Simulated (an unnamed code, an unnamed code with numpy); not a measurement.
# AlGa3Sb4 (ordered alloy, x = 0.75, cubic ordering, run in its primitive cell, cell built by hand): Seebeck coefficient, 300 K against p-type doping, fitted and tested on a withheld row

The structure was built from a prototype and need not be the compound's stable phase.

System: AlGa3Sb4 (ordered alloy, x = 0.75, cubic ordering, run in its primitive cell, cell built by hand), 3 Ga, 1 Al and 4 Sb in the cell, space group P-43m. Cell as run: a = 6.145, b = 6.145, c = 6.145 Å, angles 90.0, 90.0, 90.0°, 8 atoms.

Method: DFT r2SCAN, scalar-relativistic, plane waves, PAW; PAW set soft_1 (unnamed code). Settings shared by all rows: cutoff 500 eV. A second conduction valley lies only 0.025 eV higher, about kT at 300 K or less and within the error of the functional, so it shares the electrons and the place of the minimum is not settled. The valence top is 3-fold degenerate, so holes have several branches whose masses depend on direction. Spin–orbit coupling, left out here, would split a branch off, which lowers the hole density of states and the p-type Seebeck coefficient. Semilocal functionals usually give gaps that are too small, and light masses that are too light along with them. Spin–orbit coupling is left out, which can shift and split bands of the heavier elements.

Boltzmann transport in rigid bands with a constant relaxation time, without phonon drag. Mean of the diagonal.

The table, with one value held back:

```
p-type doping (cm⁻³)  Seebeck coefficient, 300 K (μV/K)
            1.000e17                              692.0
            1.000e18                              494.5
            3.000e18                                  ?
            1.000e19                              303.9
            3.000e19                              220.1
            1.000e20                              129.4
            3.000e20                               59.4
            1.000e21                               45.0
```

Q: Fit the rows given and predict the Seebeck coefficient, 300 K at p-type doping = 3.000e18 cm⁻³.

**Law.** For a non-degenerate semiconductor the Seebeck coefficient moves by (k/e) ln 10 = 198 μV/K for each decade of carriers, a straight line in log10 n. Only rows with |S| over 200 μV/K (a picked bound, near the onset of degeneracy) and past any maximum of |S| are used. In symbols, S = c0 + c1 log10 n, with Seebeck coefficient, 300 K in μV/K.

**Fit.** Least squares on 4 rows: the means are 18.3693 for log10 n and 427.625 for the value; the sums about the means are Sxx = 3.63615 and Sxy = -694.614. So c1 = Sxy/Sxx = -191.03 and c0 = 427.625 − c1 × 18.3693 = 3936.71.

```
p-type doping (cm⁻³)  log10 n  computed     fit  computed − fit
            1.000e17       17     692.0  689.20            2.80
            1.000e18       18     494.5  498.17           -3.67
            1.000e19       19     303.9  307.14           -3.24
            3.000e19   19.477     220.1  216.02            4.08
```

The slope is -191 μV/K a decade, 96 % of the non-degenerate 198.

**Prediction.** At p-type doping = 3.000e18 cm⁻³, log10 n = 18.477, so the law predicts 407.05 μV/K. The computed value is 401.8 μV/K, 5.25 below the prediction (1.3 % of it). The row lies between fitted rows, so this is an interpolation. The miss is 1.5 times the rms residual of the fit, 3.48.

Wall times in the study that this comes from, which may hold more runs than are used here (unnamed code, r2SCAN, AlGa3Sb4, 8 atoms, k-mesh 4×4×4, cutoff 500 eV), all on 4 threads of Intel Xeon at 2.50GHz (Skylake/Cascade Lake), shared host:

| run | dense mesh | runs | wall time |
| --- | --- | --- | --- |
| SCF | – | 1 | 13 s |
| cell relaxation | – | 2 | 54 to 72 s each |
| SCF, dense-mesh levels and bands, from a saved state | 8×8×8 | 1 | 59 s |
| SCF and states at listed k-points, from a saved state | – | 1 | 2.9 min |

Each time is that of one step. Some steps read the files of earlier runs, which need not all be listed here.

[Launcher and loader lines and one remark on files are left out of these logs.]

[Logs are printed without paths, hosts, clocks, repeated set-up lines and the standing remarks that a program may print on its own settings, such as how far it seeks lower states.]

[Hosts, paths, dates, database ids (printed as entryN), source tags and the programs' standing remarks are cut or masked in the printed files.]
